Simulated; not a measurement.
# SrHfO3 (model cell, started as cubic perovskite with Hf in the octahedra): a soft mode frozen in, part 2 of 2

Which phase does SrHfO3 (model cell, started as cubic perovskite with Hf in the octahedra) fall into along its unstable mode, and how much energy does it gain?

DFT PBEsol, scalar-relativistic, plane waves, PAW; PAW set soft_1.

So far. Step 5 (Energy along the mode, all amplitudes (two of the runs …): The lowest of the steps tried is at 0.45 Å, 35.2 meV/atom below the parent; the bottom of the well need not coincide with a step. Step 7 (The new phase in its own primitive cell): The largest force component left is 0.10 meV/Å and the pressure is 0.000 GPa, within the tolerances set. The cell now holds 13.52 Å³/atom. The relaxed cell has a, b, c = 5.769, 8.100, 5.786 Å (conventional setting).

The structure was built from a prototype and need not be the compound's stable phase.

## Step 8: Modes of the new phase, k-mesh 6×6×6

A relaxed structure may still be a saddle point, so its zone-centre modes are computed. The response to a homogeneous field gives the Born charges and the dielectric tensor.

input.yaml reads:

```yaml
crystal:
  lattice:
    - [-2.8842504591, 4.0498658922, 2.8930430533]
    - [2.8842504591, -4.0498658922, 2.8930430533]
    - [2.8842504591, 4.0498658922, -2.8930430533]
  atoms:
    - { symbol: Sr, position: [0.2396517938, 0.9896517938, 0.25] }
    - { symbol: Sr, position: [0.7603482062, 0.0103482062, 0.75] }
    - { symbol: Hf, position: [0.5, 0.5, 0.0] }
    - { symbol: Hf, position: [0.0, 0.5, 0.5] }
    - { symbol: O, position: [0.3308599843, 0.5808599843, 0.75] }
    - { symbol: O, position: [0.6691400157, 0.4191400157, 0.25] }
    - { symbol: O, position: [0.2057006064, 0.0, 0.7057006064] }
    - { symbol: O, position: [0.7942993936, 0.0, 0.2942993936] }
    - { symbol: O, position: [0.2057006064, 0.5, 0.2057006064] }
    - { symbol: O, position: [0.7942993936, 0.5, 0.7942993936] }
kpoints:
  mp_grid: { grid: [6, 6, 6] }
hamiltonian:
  xc: pbesol
  pseudopotentials: { kind: paw, paw: { folder: soft_1 }, xc_functional: pbe }
scf:
  occupations: { method: fixed }
output:
  eigenvalues: true
phonons:
  method: dfpt
  dielectric: true
  rigid_motions: translations
```

On the command line:

```console
$ dft run input.yaml --threads 8 --pin off --max-ram 16384MiB --backend cpu --events-out ev --progress --plain --runs-dir out
```

Run time: 9.1 min. Hardware: 8 threads of Intel Xeon at 2.70GHz, shared host; peak memory 4.1 GiB.

Numbers from this step:

```
sum-rule residual before enforcement                    : 8.90e-5 eV/Å²
miss of the charge sum rule                             : 5.21e-5 e
point group                                             : mmm
highest optical mode at the zone centre (no LO-TO term) : 807.5 cm⁻¹
lowest optical zone-centre mode                         : 73.82 cm⁻¹
mean high-frequency dielectric constant                 : 4.473
largest Born charge (third of the trace)                : 5.700 e
mean static dielectric constant                         : 35.82
top of the zone-centre spectrum with the field          : 807.5 cm⁻¹
```

Without the LO-TO term. Patterns of degenerate modes are one choice out of their space. Modes at Γ, with each element's share of the kinetic energy:

| mode | frequency (cm⁻¹) | symmetry | Sr % | Hf % | O % |
| --- | --- | --- | --- | --- | --- |
| 1 | 0.0 | acoustic | 28 | 57 | 15 |
| 2 | 0.0 | acoustic | 28 | 57 | 15 |
| 3 | 0.0 | acoustic | 28 | 57 | 15 |
| 4 | 73.8 | B2g | 46 | 0 | 54 |
| 5 | 85.0 | B1g | 0 | 0 | 100 |
| 6 | 86.8 | B3u | 55 | 8 | 38 |
| 7 | 130.2 | B3g | 99 | 0 | 1 |
| 8 | 130.7 | B2u | 71 | 20 | 9 |
| 9 | 140.3 | B2g | 53 | 0 | 47 |
| 10 | 147.1 | Ag | 96 | 0 | 4 |
| 11 | 152.3 | B1u | 68 | 30 | 2 |
| 12 | 177.8 | B2u | 0 | 56 | 44 |
| 13 | 182.4 | B3u | 17 | 21 | 62 |
| 14 | 193.6 | B1u | 3 | 69 | 28 |
| 15 | 205.3 | Au | 0 | 64 | 36 |
| 16 | 207.9 | B3u | 0 | 14 | 86 |
| 17 | 242.4 | B1u | 0 | 36 | 64 |
| 18 | 242.7 | Au | 0 | 36 | 64 |
| 19 | 248.5 | B2u | 1 | 67 | 32 |
| 20 | 256.7 | Ag | 4 | 0 | 96 |
| 21 | 308.0 | B1u | 1 | 7 | 92 |
| 22 | 376.4 | B2g | 1 | 0 | 99 |
| 23 | 387.6 | B3g | 1 | 0 | 99 |
| 24 | 414.0 | Ag | 0 | 0 | 100 |
| 25 | 515.9 | B2u | 0 | 1 | 99 |
| 26 | 524.1 | B3u | 0 | 1 | 99 |
| 27 | 548.8 | B1u | 0 | 1 | 99 |
| 28 | 585.9 | B3g | 0 | 0 | 100 |
| 29 | 592.6 | B1g | 0 | 0 | 100 |
| 30 | 807.5 | B3g | 0 | 0 | 100 |

Displacements in mode 4 (73.8 cm⁻¹), the largest set to 1:
```
Sr1 -0.47  0.00  0.00
Sr2  0.47  0.00  0.00
Hf3  0.00  0.00  0.00
Hf4  0.00  0.00  0.00
O5   1.00  0.00  0.00
O6  -1.00  0.00  0.00
O7   0.00 -0.47  0.00
O8   0.00  0.47  0.00
O9   0.00  0.47  0.00
O10  0.00 -0.47  0.00
```

Displacements in mode 15 (205.3 cm⁻¹), the largest set to 1:
```
Sr1  0.00  0.00  0.00
Sr2  0.00  0.00  0.00
Hf3 -0.57  0.00  0.00
Hf4  0.57  0.00  0.00
O5   0.00  0.00  0.00
O6   0.00  0.00  0.00
O7   0.00 -1.00  0.00
O8   0.00 -1.00  0.00
O9   0.00  1.00  0.00
O10  0.00  1.00  0.00
```

Optical modes at the zone centre, without and with the macroscopic field of the longitudinal modes; each column is sorted by frequency, so a row need not hold one and the same mode. Modes with and without the field, by row:

| rank among optical modes | no field (cm⁻¹) | q along (1, 0, 0) (cm⁻¹) | q along (0, 1, 0) (cm⁻¹) | q along (0, 0, 1) (cm⁻¹) |
| --- | --- | --- | --- | --- |
| 1 | 73.8 | 73.8 | 73.8 | 73.8 |
| 2 | 85 | 85 | 85 | 85 |
| 3 | 86.8 | 122.3 | 86.8 | 86.8 |
| 4 | 130.2 | 130.2 | 130.2 | 130.2 |
| 5 | 130.7 | 130.7 | 137.2 | 130.7 |
| 6 | 140.3 | 140.3 | 140.3 | 140.3 |
| 7 | 147.1 | 147.1 | 147.1 | 147.1 |
| 8 | 152.3 | 152.3 | 152.3 | 152.9 |
| 9 | 177.8 | 177.8 | 182.4 | 177.8 |
| 10 | 182.4 | 186.8 | 193.6 | 182.4 |
| 11 | 193.6 | 193.6 | 205.3 | 205.3 |
| 12 | 205.3 | 205.3 | 207.9 | 207.9 |
| 13 | 207.9 | 242.4 | 219.2 | 212.7 |
| 14 | 242.4 | 242.7 | 242.4 | 242.7 |
| 15 | 242.7 | 248.5 | 242.7 | 248.5 |
| 16 | 248.5 | 256.7 | 256.7 | 256.7 |
| 17 | 256.7 | 308 | 308 | 291.4 |
| 18 | 308 | 363 | 376.4 | 376.4 |
| 19 | 376.4 | 376.4 | 385.5 | 387.6 |
| 20 | 387.6 | 387.6 | 387.6 | 414 |
| 21 | 414 | 414 | 414 | 422.7 |
| 22 | 515.9 | 515.9 | 524.1 | 515.9 |
| 23 | 524.1 | 548.8 | 548.8 | 524.1 |
| 24 | 548.8 | 585.9 | 585.9 | 585.9 |
| 25 | 585.9 | 592.6 | 592.6 | 592.6 |
| 26 | 592.6 | 700.7 | 688.6 | 709.8 |
| 27 | 807.5 | 807.5 | 807.5 | 807.5 |

Born charge (rows field, columns displacement) (e), principal values of the symmetric part by kind of site:

| atom | atoms with these values | low | middle | high | mean |
| --- | --- | --- | --- | --- | --- |
| Sr1 | 2 | 2.41 | 2.51 | 2.63 | 2.52 |
| Hf3 | 2 | 5.59 | 5.64 | 5.87 | 5.70 |
| O5 | 2 | -4.44 | -2.04 | -1.74 | -2.74 |
| O7 | 4 | -4.47 | -1.88 | -1.86 | -2.74 |

In full for O7:

```
-3.18  0.00 -1.32
 0.00 -1.86  0.00
-1.27  0.00 -3.18
```

High-frequency dielectric tensor:

```
4.44 0.00 0.00
0.00 4.46 0.00
0.00 0.00 4.52
```

Static dielectric tensor (ions relaxed, fixed cell):

```
50.43  0.00  0.00
 0.00 32.00  0.00
 0.00  0.00 25.03
```

Transverse modes. Infrared lines, with heights relative to the strongest:

| position (cm⁻¹) | relative intensity |
| --- | --- |
| 74 | 0.0 |
| 85 | 0.0 |
| 87 | 39 |
| 130 | 0.0 |
| 131 | 16 |
| 140 | 0.0 |
| 147 | 0.0 |
| 152 | 1.4 |
| 178 | 82 |
| 182 | 17 |
| 194 | 59 |
| 205 | 0.0 |
| 208 | 88 |
| 242 | 80 |
| 243 | 0.0 |
| 248 | 60 |
| 257 | 0.0 |
| 308 | 31 |
| 376 | 0.0 |
| 388 | 0.0 |
| 414 | 0.0 |
| 516 | 86 |
| 524 | 100 |
| 549 | 82 |
| 586 | 0.0 |
| 593 | 0.0 |
| 808 | 0.0 |

Before it was imposed, the acoustic sum rule was missed by 8.9e-5 eV/Å² and the charge sum rule by 5.2e-5 e. Small misses are needed for a sound result but don't prove that mesh and cutoff are converged. The lowest optical mode is real, 73.8 cm⁻¹.

## Step 9: Summary of results

- unstable mode of the parent: q = (-0.5, -0.5, -0.5), 176i cm⁻¹
- depth at the lowest point sampled: 35.2 meV/atom
- largest atomic shift at that point: 0.45 Å
- space group reached (within 0.01 Å): Imma
- energy gained over the parent (first relaxation, on the mesh of the frozen mode): 42.5 meV/atom
- volume per atom, phase reached: 13.5 Å³
- gap on the k-mesh, phase reached: 4.00 eV
- lowest optical zone-centre mode, phase reached: 73.8 cm⁻¹
- highest optical mode at the zone centre (no LO-TO term), phase reached: 807 cm⁻¹

In words: Along this mode the structure falls into Imma, 42.5 meV/atom below the parent. At the parent's cell the well is 35.17 meV/atom deep on the steps tried, with its lowest point at a shift of 0.45 Å. Relaxing atoms and cell changes the gain by +7.32 meV/atom against the lowest step (energies at zero smearing). The new phase has no imaginary mode at the zone centre of its cell; other wavevectors were not checked. Of the 4 patterns followed to their end from this parent, this one reaches the lowest energy. Each path keeps the symmetry of its pattern, so a lower phase may lie along a pattern not tried. Spin-orbit coupling is left out, which can matter for the heavy elements here. The PAW files were made for PBE and serve the other functionals too. The starting cell was built on a prototype and not taken from a measurement, so the phase need not exist.

[Logs are printed without paths, hosts, clocks, repeated set-up lines and the standing remarks that a program may print on its own settings, such as how far it seeks lower states.]

[Hosts, paths, dates, database ids (printed as entryN), source tags and the programs' standing remarks are cut or masked in the printed files.]
